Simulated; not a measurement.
# Te2W monolayer (2H) under biaxial strain in the plane of the sheet

Aim: how do the optical modes of Te2W monolayer (2H) shift and split under this strain?

Main program and level: unnamed code; DFT PBEsol, scalar-relativistic, plane waves, PAW; PAW set soft_1.

## Step 1: The starting structure

The cell holds 3 atoms: 1 W and 2 Te. Its edges and angles: a = 3.530 Å, b = 3.530 Å, c = 31.000 Å, α = 90.0°, β = 90.0°, γ = 120.0°. Vacuum lies along c. The height across the vacuum is the one that the program set for its solve, not the one typed.

## Step 2: Bringing the structure to rest

Harmonic phonons are second derivatives at a point where the forces vanish, and they are wanted at zero stress, so atoms and cell are relaxed first. The program lengthens the typed cell of 20.0 Å along the normal to 31.0 Å, as its cut-off of the electrostatics needs, and moves no atom.

Input file input.yaml:

```yaml
crystal:
  lattice:
    - [3.53, 0.0, 0.0]
    - [-1.765, 3.05707, 0.0]
    - [0.0, 0.0, 20.0]
  atoms:
    - { symbol: W, position: [0.333333, 0.666667, 0.5] }
    - { symbol: Te, position: [0.666667, 0.333333, 0.59] }
    - { symbol: Te, position: [0.666667, 0.333333, 0.41] }
  periodic: [true, true, false]
kpoints:
  mp_grid: { grid: [9, 9, 1] }
hamiltonian:
  xc: pbesol
  pseudopotentials: { kind: paw, paw: { folder: soft_1 }, xc_functional: pbe }
scf:
  occupations: { method: gaussian, width: 0.02 }
output:
  forces: true
  stress: true
  eigenvalues: true
  write_density: true
  write_potential: true
  elf: true
  volumetric_format: npy
relax:
  adjacent_minimum: "off"
  f_tol: 0.005
  max_steps: 80
  cell: { stress_2d_tol: 0.02 }
```

The run is started by

```console
dft run input.yaml --threads 4 --pin off --max-ram 16384MiB --backend cpu --events-out ev --progress --plain --runs-dir out
```

Numbers of over 12 decimals in the logs are rounded to 6 here.

The program printed:

```text
Warning: crystal.periodic: the lattice vector that does not repeat stood 0.000° off the slab's normal, 20.000 Å along it as the deck builds it. The run solves the slab on a vector along the normal, 31.000 Å long, with every atom where it was (on the deck's vector they left 16.40 Å outside them, and the widest stretch free of ions among them is 1.80 Å). A fractional position that the run reports is one of the run's ce [...]
Warning: the atoms were moved onto the symmetric positions of the space group found under crystal.symmetry.tolerance 1.0e-5 (fractional; no operation is sought that the atoms, as they stand in a round, miss by more than twice it, and no atom is moved by as much as it), and the run uses the moved positions. Before a round's move an operation carried an atom to 4.71e-6 Å from where it should land, the largest such dist [...]
crystal.periodic: the lattice vector that does not repeat stood 0.000° off the slab's normal, 20.000 Å along it as the deck builds it. The run solves the slab on a vector along the normal, 31.000 Å long, with every atom where it was (on the deck's vector they left 16.40 Å outside them, and the widest stretch free of ions among them is 1.80 Å). A fractional position that the run reports is one of the run's cell, which [...]
Engine: dft, aarch64-unknown-linux-gnu
Pseudopotentials: kind: paw
Pseudopotential: W, paw, valence charge 14, recommended cutoff 420 eV (normal), soft_1/W.paw
Pseudopotential: Te, paw, valence charge 16, recommended cutoff 420 eV (normal), soft_1/Te.paw
Functional definition: PBEsol
  exchange = pbesol_x
  correlation = pbesol_c
Crystal: 3 atoms, lattice volume = 334.535 Å³
Basis set: ecut = 420 eV, 6481 PW (Γ), exchange–correlation on 48×48×432 points (8 copies of the dense FFT grid, shifted against one another)
Bands: 28, of which v1, the nominal top of the filled ones, is band 23 counted from 1 (22 counted from 0)
Symmetry: 12 space group operations
Space group: P-6m2 (ITA 187), of the structure as read, at distance tolerance 6.9e-5 Å
k-points: 12 of 81 (time reversal used)
Non-local potential: W, projectors of the file, l = 0: 3, l = 1: 2, l = 2: 2, l = 3: 1
Non-local potential: Te, projectors of the file, l = 0: 2, l = 1: 2, l = 2: 2, l = 3: 1
PAW form: soft (Blöchl's): semilocal exchange-correlation on the pseudo side does not see the compensation charge
PAW frozen core: W, regenerated for the run's functional, and the local potential with it (the file was generated under x = pbe(κ = 0.804, μ = 0.219515), c = pbe(β = 0.066725))
PAW frozen core: Te, regenerated for the run's functional, and the local potential with it (the file was generated under x = pbe(κ = 0.804, μ = 0.219515), c = pbe(β = 0.066725))
PAW one-centre angular grid: W, 590 points (default); XC on 64 Gauss nodes
PAW one-centre angular grid: Te, 590 points (default); XC on 64 Gauss nodes
Initial density: superposition of atomic densities (neutral atoms: chi_scale 0, normalization atom)
Initial wavefunctions: pseudopotential atomic-orbital guess
Functional: x = pbesol(κ = 0.804, μ = 0.123457), c = pbesol(β = 0.046)
SCF iter   1: F=—  HF=-24061.426523 eV  |F-HF|=—  |Δ(HF+E_count)|=         —  Δρ=1.42e-2  dr2=2.49e0  ethr=3.10e-3  ⟨swp⟩=20.0  Hψ=2884  notcnv=0
preconditioner: auto → Resta (q_TF=auto, 1.960 Å⁻¹)  ε∞=2.2  [insulator: Δε(μ)=0.866 eV  Ē_g=7.710 eV  σ=0.020 eV  W_gap=1.00  n_scr=18 (ndim 8)  ℏωp=8.6 eV  f_vac=0.744  D(μ)=0.00/eV (n_scr^D=0)  ε∞_Penn≈2.2  vacuum switching on, ρ_ref=4.3e-3 e/Å³]
SCF iter   2: F=—  HF=-24061.217646 eV  |F-HF|=—  |Δ(HF+E_count)|=   2.09e-1  Δρ=1.38e-2  dr2=1.77e0  ethr=3.10e-3  ⟨swp⟩=4.6  Hψ=769  notcnv=0  defer=12
SCF iter   3: F=—  HF=-24060.990137 eV  |F-HF|=—  |Δ(HF+E_count)|=   2.28e-1  Δρ=5.27e-3  dr2=1.72e-1  ethr=3.10e-3  ⟨swp⟩=3.5  Hψ=528  notcnv=0  defer=12
SCF iter   4: F=—  HF=-24060.963251 eV  |F-HF|=—  |Δ(HF+E_count)|=   2.69e-2  Δρ=1.60e-3  dr2=8.30e-3  ethr=3.75e-4  ⟨swp⟩=3.2  Hψ=686  notcnv=0  defer=12
SCF iter   5: F=—  HF=-24060.963010 eV  |F-HF|=—  |Δ(HF+E_count)|=   2.41e-4  Δρ=5.18e-4  dr2=5.61e-4  ethr=1.80e-5  ⟨swp⟩=3.0  Hψ=676  notcnv=0  defer=12
SCF iter   6: F=—  HF=-24060.963134 eV  |F-HF|=—  |Δ(HF+E_count)|=   1.24e-4  Δρ=1.13e-4  dr2=8.81e-5  ethr=1.22e-6  ⟨swp⟩=3.5  Hψ=645  notcnv=0  defer=12
SCF iter   7: F=—  HF=-24060.963221 eV  |F-HF|=—  |Δ(HF+E_count)|=   8.72e-5  Δρ=2.02e-5  dr2=2.63e-6  ethr=1.92e-7  ⟨swp⟩=3.8  Hψ=734  notcnv=0  defer=12
SCF iter   8: F=—  HF=-24060.963225 eV  |F-HF|=—  |Δ(HF+E_count)|=   3.57e-6  Δρ=5.19e-6  dr2=1.54e-7  ethr=5.72e-9  ⟨swp⟩=3.3  Hψ=629  notcnv=0  defer=12
SCF iter   9: F=-24060.963225 eV  HF=-24060.963225 eV  |F-HF|=7.23e-9  |Δ(HF+E_count)|=   1.52e-7  Δρ=1.33e-6  dr2=1.18e-8  ethr=2.17e-10  ⟨swp⟩=28.2  Hψ=3567  notcnv=0
SCF 1 converged in 9 iterations: F = -24060.963225 eV  dr2 = 1.18e-8
  greatest PAW one-centre occupation: 0.999 electrons in one spin orbital (limit 2), on the W atom at site 0 (counted from 0), in its partial waves of l = 0
relax step   1: F+E_penalty+E_count = -24060.96322501 eV  Δ(F+E_penalty+E_count) = +0.000e0 eV  max|allowed force component| = 4.811e-2 eV/Å  Δτ_max = 0.0000 Å  P = -1.176 N/m  Ω = 334.535 Å³  fix = [c, alpha, beta]  reactions: c -0.000 N/m  (9 SCF iters, dr2 threshold 1.00e-7 eV, accepted)
Crystal: 3 atoms, lattice volume = 325.949 Å³
Basis set: ecut = 420 eV, 6361 PW (Γ), exchange–correlation on 48×48×432 points (8 copies of the dense FFT grid, shifted against one another)
Initial density: handed on by an earlier stage of this run
Initial wavefunctions: those handed on with the density
iter 1 solved again at ethr=2.47e-5 eV; its pass at ethr=3.10e-3 eV (dr2=1.14e-2 eV) is discarded
SCF iter   1: F=—  HF=-24060.971589 eV  |F-HF|=—  |Δ(HF+E_count)|=         —  Δρ=7.97e-4  dr2=1.24e-2  ethr=2.47e-5  ⟨swp⟩=3.7  Hψ=2745  notcnv=0
preconditioner: auto → Resta (q_TF=auto, 1.969 Å⁻¹)  ε∞=2.3  [insulator: Δε(μ)=1.227 eV  Ē_g=7.705 eV  σ=0.020 eV  W_gap=1.00  n_scr=18 (ndim 8)  ℏωp=8.7 eV  f_vac=0.749  D(μ)=0.00/eV (n_scr^D=0)  ε∞_Penn≈2.3  vacuum switching on, ρ_ref=4.3e-3 e/Å³]
SCF iter   2: F=—  HF=-24060.971797 eV  |F-HF|=—  |Δ(HF+E_count)|=   2.08e-4  Δρ=1.09e-3  dr2=1.47e-2  ethr=2.47e-5  ⟨swp⟩=4.1  Hψ=669  notcnv=0
SCF iter   3: F=—  HF=-24060.970015 eV  |F-HF|=—  |Δ(HF+E_count)|=   1.78e-3  Δρ=2.54e-4  dr2=1.87e-4  ethr=2.47e-5  ⟨swp⟩=3.0  Hψ=535  notcnv=0
SCF iter   4: F=—  HF=-24060.970003 eV  |F-HF|=—  |Δ(HF+E_count)|=   1.18e-5  Δρ=7.91e-5  dr2=5.77e-5  ethr=4.07e-7  ⟨swp⟩=3.8  Hψ=750  notcnv=0
[...]
SCF 2 converged in 7 iterations: F = -24060.970001 eV  dr2 = 4.85e-8
relax step   2: F+E_penalty+E_count = -24060.97000069 eV  Δ(F+E_penalty+E_count) = -6.776e-3 eV  max|allowed force component| = 7.776e-2 eV/Å  Δτ_max = 0.0101 Å  P = +0.527 N/m  Ω = 325.949 Å³  energy of the carried Pulay correction = +5.588e-4 eV  fix = [c, alpha, beta]  reactions: c +0.000 N/m  (7 SCF iters, dr2 threshold 3.00e-7 eV, accepted)
Crystal: 3 atoms, lattice volume = 327.734 Å³
Basis set: ecut = 420 eV, 6373 PW (Γ), exchange–correlation on 48×48×432 points (8 copies of the dense FFT grid, shifted against one another)
iter 1 solved again at ethr=3.62e-6 eV; its pass at ethr=3.10e-3 eV (dr2=1.67e-3 eV) is discarded
SCF iter   1: F=—  HF=-24060.970915 eV  |F-HF|=—  |Δ(HF+E_count)|=         —  Δρ=3.83e-4  dr2=1.79e-3  ethr=3.62e-6  ⟨swp⟩=3.0  Hψ=2458  notcnv=0
preconditioner: auto → Resta (q_TF=auto, 1.967 Å⁻¹)  ε∞=2.3  [insulator: Δε(μ)=1.223 eV  Ē_g=7.663 eV  σ=0.020 eV  W_gap=1.00  n_scr=18 (ndim 8)  ℏωp=8.7 eV  f_vac=0.749  D(μ)=0.00/eV (n_scr^D=0)  ε∞_Penn≈2.3  vacuum switching on, ρ_ref=4.3e-3 e/Å³]
SCF iter   2: F=—  HF=-24060.971002 eV  |F-HF|=—  |Δ(HF+E_count)|=   8.75e-5  Δρ=4.25e-4  dr2=2.54e-3  ethr=3.62e-6  ⟨swp⟩=3.1  Hψ=603  notcnv=0
SCF iter   3: F=—  HF=-24060.970694 eV  |F-HF|=—  |Δ(HF+E_count)|=   3.08e-4  Δρ=8.58e-5  dr2=2.95e-5  ethr=3.62e-6  ⟨swp⟩=2.9  Hψ=510  notcnv=0
SCF iter   4: F=—  HF=-24060.970764 eV  |F-HF|=—  |Δ(HF+E_count)|=   7.00e-5  Δρ=3.90e-5  dr2=1.75e-5  ethr=6.41e-8  ⟨swp⟩=3.8  Hψ=758  notcnv=0
iter 5 did not close the SCF: its close was put off until two iterations running show no level that it waits for move by more than its bar (scf_convergence_deferred on its scf_iter line)
SCF iter   5: F=-24060.970762 eV  HF=-24060.970762 eV  |F-HF|=3.81e-8  |Δ(HF+E_count)|=   2.25e-6  Δρ=5.30e-6  dr2=9.17e-8  ethr=6.52e-10  ⟨swp⟩=19.6  Hψ=4066  notcnv=0
SCF iter   6: F=-24060.970762 eV  HF=-24060.970762 eV  |F-HF|=1.93e-9  |Δ(HF+E_count)|=   2.64e-9  Δρ=7.21e-7  dr2=4.02e-9  ethr=1.99e-10  ⟨swp⟩=10.9  Hψ=2599  notcnv=0
SCF 3 converged in 6 iterations: F = -24060.970762 eV  dr2 = 4.02e-9
relax step   3: F+E_penalty+E_count = -24060.97076159 eV  Δ(F+E_penalty+E_count) = -7.609e-4 eV  max|allowed force component| = 5.964e-2 eV/Å  Δτ_max = 0.0052 Å  P = -0.085 N/m  Ω = 327.734 Å³  energy of the carried Pulay correction = +4.406e-4 eV  fix = [c, alpha, beta]  reactions: c -0.000 N/m  (6 SCF iters, dr2 threshold 3.00e-7 eV, accepted)
[...]
relax step   4: F+E_penalty+E_count = -24060.97097025 eV  Δ(F+E_penalty+E_count) = -2.087e-4 eV  max|allowed force component| = 6.827e-3 eV/Å  Δτ_max = 0.0055 Å  P = -0.021 N/m  Ω = 328.203 Å³  energy of the carried Pulay correction = +4.098e-4 eV  fix = [c, alpha, beta]  reactions: c -0.000 N/m  (6 SCF iters, dr2 threshold 2.22e-7 eV, accepted)
[...]
relax step   5: F+E_penalty+E_count = -24060.97099390 eV  Δ(F+E_penalty+E_count) = -2.365e-5 eV  max|allowed force component| = 1.060e-4 eV/Å  Δτ_max = 0.0009 Å  P = -0.002 N/m  Ω = 328.006 Å³  energy of the carried Pulay correction = +4.227e-4 eV  fix = [c, alpha, beta]  reactions: c -0.000 N/m  (5 SCF iters, dr2 threshold 2.91e-9 eV, accepted)
Initial wavefunctions: pseudopotential atomic-orbital guess (no wavefunctions were taken with the density)
iter 1 solved again at ethr=7.11e-8 eV; its pass at ethr=3.10e-3 eV (dr2=3.27e-5 eV) is discarded
SCF iter   1: F=—  HF=-24060.970501 eV  |F-HF|=—  |Δ(HF+E_count)|=         —  Δρ=1.39e-5  dr2=1.33e-7  ethr=7.11e-8  ⟨swp⟩=6.8  Hψ=4393  notcnv=0
SCF iter   2: F=—  HF=-24060.970579 eV  |F-HF|=—  |Δ(HF+E_count)|=   7.85e-5  Δρ=6.59e-6  dr2=2.26e-8  ethr=2.90e-10  ⟨swp⟩=4.1  Hψ=902  notcnv=0
SCF iter   3: F=—  HF=-24060.970579 eV  |F-HF|=—  |Δ(HF+E_count)|=   2.13e-8  Δρ=1.34e-6  dr2=2.61e-9  ethr=4.92e-11  ⟨swp⟩=4.0  Hψ=723  notcnv=0
SCF iter   4: F=—  HF=-24060.970579 eV  |F-HF|=—  |Δ(HF+E_count)|=   1.55e-9  Δρ=6.78e-7  dr2=4.63e-9  ethr=5.66e-12  ⟨swp⟩=3.2  Hψ=785  notcnv=0
SCF iter   5: F=—  HF=-24060.970579 eV  |F-HF|=—  |Δ(HF+E_count)|=  5.75e-10  Δρ=1.89e-7  dr2=6.19e-11  ethr=5.66e-12  ⟨swp⟩=2.9  Hψ=473  notcnv=0
SCF iter   6: F=—  HF=-24060.970579 eV  |F-HF|=—  |Δ(HF+E_count)|=  7.28e-11  Δρ=4.67e-8  dr2=6.23e-12  ethr=1.00e-12  ⟨swp⟩=2.2  Hψ=459  notcnv=0
SCF iter   7: F=-24060.970579 eV  HF=-24060.970579 eV  |F-HF|=5.46e-11  |Δ(HF+E_count)|=  4.37e-11  Δρ=7.52e-9  dr2=8.24e-13  ethr=1.00e-12  ⟨swp⟩=12.6  Hψ=2354  notcnv=0
SCF 6 converged in 7 iterations: F = -24060.970579 eV  dr2 = 8.24e-13
relax step   6: F+E_penalty+E_count = -24060.97057916 eV  Δ(F+E_penalty+E_count) = +4.147e-4 eV  max|allowed force component| = 2.652e-4 eV/Å  Δτ_max = 0.0000 Å  P = -0.003 N/m  Ω = 328.006 Å³  fix = [c, alpha, beta]  reactions: c -0.000 N/m  stress off target by 3.30e-3 N/m on what of the cell is left free  SCF on the basis re-selected at this cell (its energy is not comparable with the rows above)  (7 SCF iters)
basis re-selected at this cell: Δ(F+E_penalty+E_count) = +4.147e-4 eV, ΔP = -0.001 N/m vs the last step (what re-selecting the basis moved, of the pressure what is left beyond the Pulay correction that the steps carried, after the strain that the cell walked since its last selection, with what the two solves' SCF thresholds leave and, on support functions, any second-order correction that the steps lacked; it is no m [...]
SCF converged after 7 iterations
Free energy (F): -24060.970579 eV
Harris-Foulkes:  -24060.970579 eV  (|F-HF|=5.46e-11)
Internal energy: -24060.970579 eV  (E = F + TS)
E sigma→0 (E₀):  -24060.970579 eV
Fermi energy:    -4.143460 eV
--- Per-component energies (eV) ---
  E_band       = -1407.323028
  E_kinetic    = 769.809027
  E_local      = -110671.200735  (includes V_loc(G=0)·N_el)
  E_nonlocal   = 115.837681
  E_hartree    = 54886.987936
  E_xc         = -509.256164
  E_vxc        = -435.447981  (∫ρ·V_xc dr)
  E_paw        = -17640.504744  (= ΣΔE_a)
  E_vpaw       = -960.297003  (= ΣTr[D̂ρ^β])
  E_aug_tail   = 0.000315  (compensation charges beyond the density's cutoff)
  E_ewald      = 48986.384623
  E_core_change = 0.971480  (= ΣΔE_core)
  E_smearing   = -0.000000  (= −TS)
  E_closure    = -0.000000  (closes the sum)
  Σ components = -24060.970579   (vs F -24060.970579, Δ=0.00e0)
--- Forces (eV/Å), atoms counted from 1 ---
  atom   1  W      0.00000000    -0.00000000     0.00000000
  atom   2  Te    -0.00000000     0.00000000     0.00026518
  atom   3  Te     0.00000000     0.00000000    -0.00026518
  max |Σ_I F_I| component: 8.10e-17 eV/Å
--- 2D stress c σ (N/m, compression-positive) ---
       -0.003303      -0.000000       0.000000
        0.000000      -0.003303      -0.000000
        0.000000      -0.000000      -0.000000
  P = ½ c Tr σ = -0.0033 N/m
--- Band table (eV; the first three rows and the last of 12) ---
  k-point 0: bands = [... 19 lower, -6.5366, -5.5875, -5.5875, -5.3711, -1.4823 (-1.4823°), -1.4823 (-1.4823°), -1.1917, -1.1917, ... 1 higher]
  k-point 1: bands = [... 19 lower, -6.3801, -5.8469, -5.6209, -5.3821, -2.1391, -2.0551, -1.5554 (-1.5554°), -1.2832, ... 1 higher]
  k-point 2: bands = [... 19 lower, -6.3905, -6.0460, -5.9665, -5.6048, -3.0571, -2.3166, -2.2327, -0.9371, ... 1 higher]
  k-point 11: bands = [... 19 lower, -8.0510, -7.9533, -6.6767, -4.7463, -3.5406, -2.7037, -1.7433, -0.5103, ... 1 higher]
  ° read free of the cell's end (the report's vacuum.weakly_bound_levels)
--- Relaxed structure (5 steps of the walk, 5 accepted, 1 SCFs on fresh bases) ---
  F+E_penalty+E_count = -24060.97057916 eV   max|allowed force component| = 2.652e-4 eV/Å   (the final SCF, on the basis selected at the relaxed cell)
  cell:  # Å, volume = 328.0060 Å³
    - [3.495382, 0, 0]
    - [-1.747691, 3.027090, 0]
    - [0, 0, 31.0]
  atoms:
    - { symbol: W, position: [0.333333, 0.666667, 0.322581] }
    - { symbol: Te, position: [0.666667, 0.333333, 0.380992] }
    - { symbol: Te, position: [0.666667, 0.333333, 0.264169] }
```

It took 23 s on 4 threads of Arm Neoverse V2, shared host; peak memory 0.63 GiB; 86 s of CPU time.

Step by step:

```csv
step,energy less that of the first step (eV),largest force component (eV/Å),volume (Å³)
1,0.0000,0.0481,334.54
2,-0.0068,0.0778,325.95
3,-0.0075,0.0596,327.73
4,-0.0077,0.0068,328.20
5,-0.0078,0.0001,328.01
6*,-0.0074,0.0003,328.01
```

Relaxation steps marked * repeat the geometry before them on a plane-wave basis chosen anew for their cell, so energy and pressure can jump there.

The run keeps the 12 symmetry operations that it works with, so distortions that break them were not tested.

```csv
cell as run,before,after,change
a (Å),3.530,3.495,-1.0 %
b (Å),3.530,3.495,-1.0 %
```

The atoms that moved most (Å, along periodic axes as changes of fractional coordinates times the final cell, across vacuum about the mean position):

```csv
atom,dx,dy,dz,length
Te3,0.000,0.000,-0.011,0.011
Te2,0.000,0.000,0.011,0.011
```

Final coordinates:

```xyz
3
Lattice="3.4954 0.0000 0.0000 -1.7477 3.0271 0.0000 0.0000 0.0000 31.0000" Properties=species:S:1:pos:R:3
W     0.0000    2.0181   10.0000
Te    1.7477    1.0090   11.8108
Te    1.7477    1.0090    8.1892
```

Numbers from this step:

```yaml
gap_on_the_k_mesh: 1.206 eV
area_per_atom: 3.527 Å²
```

ELF in the ac plane at fractional y = 0.333, with atoms of Te within 0.2 Å of it. It is the smooth field of the valence electrons, not physical close to the nuclei.

Ten even steps from '0' (0.00) to '9' (0.77), each cell a mean:
```
00000000000000
00000000000000
00000000000000
00000000000000
00000000000000
00000000000000
00000000000000
00000000000000
00000000000000
00000000000000
00000000000000
00000000000000
00000001222110
31002579999986
74236764322357
53234565433456
32223444434444
75336753111246
52014799988998
00000124555432
00000000000000
00000000000000
00000000000000
00000000000000
```
Columns run along a (3.5 Å), rows up along c (31.0 Å). Atoms in or near the plane, at fractional coordinates: Te at (0.67, 0.38), Te at (0.67, 0.26).

Valence density in the ac plane at fractional y = 0.333, with atoms of Te within 0.2 Å of it. It is the smooth field of the valence electrons, not physical close to the nuclei.

Ten steps, logarithmic in the rise over the least value, from '_' (0 e/Å³) to '@' (11 e/Å³), each cell a mean:
```
____________________________
____________________________
____________________________
____________________________
____________________________
____________________________
____________________________
____________________________
____________________________
____________________________
____________________________
____________________________
____________________________
____________..............__
::......::--==##%%@@@@##++--
::::::::::----==******++==--
----------::::----------::::
::::..::::--==##@@@@@@%%**==
..______....::--======--::::
____________________________
____________________________
____________________________
____________________________
____________________________
```
Columns run along a (3.5 Å), rows up along c (31.0 Å). Atoms in or near the plane, at fractional coordinates: Te at (0.67, 0.38), Te at (0.67, 0.26).

Electrostatic potential energy in the ac plane at fractional y = 0.333, with atoms of Te within 0.2 Å of it. With pseudopotentials it is smooth inside the atoms' cores, unlike the true potential.

Ten even steps from '0' (-30 eV) to '9' (0 eV), each cell a mean:
```
99999999999999
99999999999999
99999999999999
99999999999999
99999999999999
99999999999999
99999999999999
99999999999999
99999999999999
99999999999999
99999999999999
99999999999999
99999999999999
99999999888999
78998521455213
77777754344346
76556777666677
78887510476202
99999876555578
99999999999999
99999999999999
99999999999999
99999999999999
99999999999999
```
Columns run along a (3.5 Å; values clipped at the 3rd and 97th percentile), rows up along c (31.0 Å). Atoms in or near the plane, at fractional coordinates: Te at (0.67, 0.38), Te at (0.67, 0.26).

(Continued in part 2 of 3.)

[Logs are printed without paths, hosts, clocks, repeated set-up lines and the standing remarks that a program may print on its own settings, such as how far it seeks lower states.]

[Hosts, paths, dates, database ids (printed as entryN), source tags and the programs' standing remarks are cut or masked in the printed files.]
